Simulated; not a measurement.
## 2H-WS2 under Nb2COS MXene, AA': dipole of the cell against applied field, fitted and tested on a withheld row

System: 2H-WS2 under Nb2COS MXene, AA', 3 S, 1 W, 2 Nb, 1 C and 1 O in the cell. Cell as run: a = 3.173, b = 3.173, c = 29.194 Å, angles 90.0, 90.0, 120.0°, 8 atoms. From the study “Stack of 2H-WS2 under Nb2COS MXene, upper layer turned by 180° in a perpendicular field”.

Method: plane-wave DFT, PBE-D4, built-in PAW; response to a field along the normal, atoms held. There is no gap over 0.03 eV, with or without the field. The main runs have no spin polarisation; a magnetic state could lie lower and would change these results. The field series itself is without spin-orbit coupling.

Computed values, one withheld:

```
applied field (V/Å)  dipole of the cell (e·Å)
              -0.25                   -0.1665
              -0.03                   -0.0379
                  0                   -0.0204
               0.03                   -0.0029
               0.15                         ?
               0.25                    0.1248
```

Q: Choose a law, fit it, and give the withheld dipole of the cell (applied field = 0.15 V/Å).

**Law.** In a weak field the induced dipole is proportional to the field, so the points should lie on a straight line whose intercept is the permanent dipole. In symbols, p = c0 + c1 F, with dipole of the cell in e·Å.

**Fit.** Least squares on 5 rows: the means are 0 for F and -0.02058 for the value; the sums about the means are Sxx = 0.1268 and Sxy = 0.073875. So c1 = Sxy/Sxx = 0.58261 and c0 = -0.02058 − c1 × 0 = -0.02058.

```csv
applied field (V/Å),computed,fit,computed − fit
-0.25,-0.1665,-0.16623,-0.00027
-0.03,-0.0379,-0.03806,0.00016
0,-0.0204,-0.02058,0.00018
0.03,-0.0029,-0.00310,0.00020
0.25,0.1248,0.12507,-0.00027
```

The slope, 0.583 e Å²/V, is the response of the cell; times 14.40 eV Å it is a polarisability volume α of 8.39 Å³. Over the cell's area of 8.722 Å², 4πα/A = 12.1 Å, which in a slab model is d (1 − 1/ε).

**Prediction.** At applied field = 0.15 V/Å the law predicts 0.06681 e·Å. The computed value is 0.0668 e·Å, within one unit of its last digit of the prediction. The row lies between fitted rows, so this is an interpolation. The miss is of the size of the rounding of the printed values.

Wall times in the study that this comes from, which may hold more runs than are used here (PBE-D4, Nb2WCS3O, 8 atoms, k-mesh 18×18×1, cutoff 420 eV), all on 4 threads of Arm Neoverse V1, shared host:

| run | runs | wall time |
| --- | --- | --- |
| SCF, bands and DOS | 2 | 39 to 44 s each |
| SCF and bands | 4 | 28 to 29 s each |

[Logs are printed without paths, hosts, clocks, repeated set-up lines and the standing remarks that a program may print on its own settings, such as how far it seeks lower states.]

[Hosts, paths, dates, database ids (printed as entryN), source tags and the programs' standing remarks are cut or masked in the printed files.]

[Maps of the electrostatic potential energy from the program leave out the sawtooth potential of an applied field or a dipole correction, so their vacuum need not be flat; planar profiles and work functions include it.]
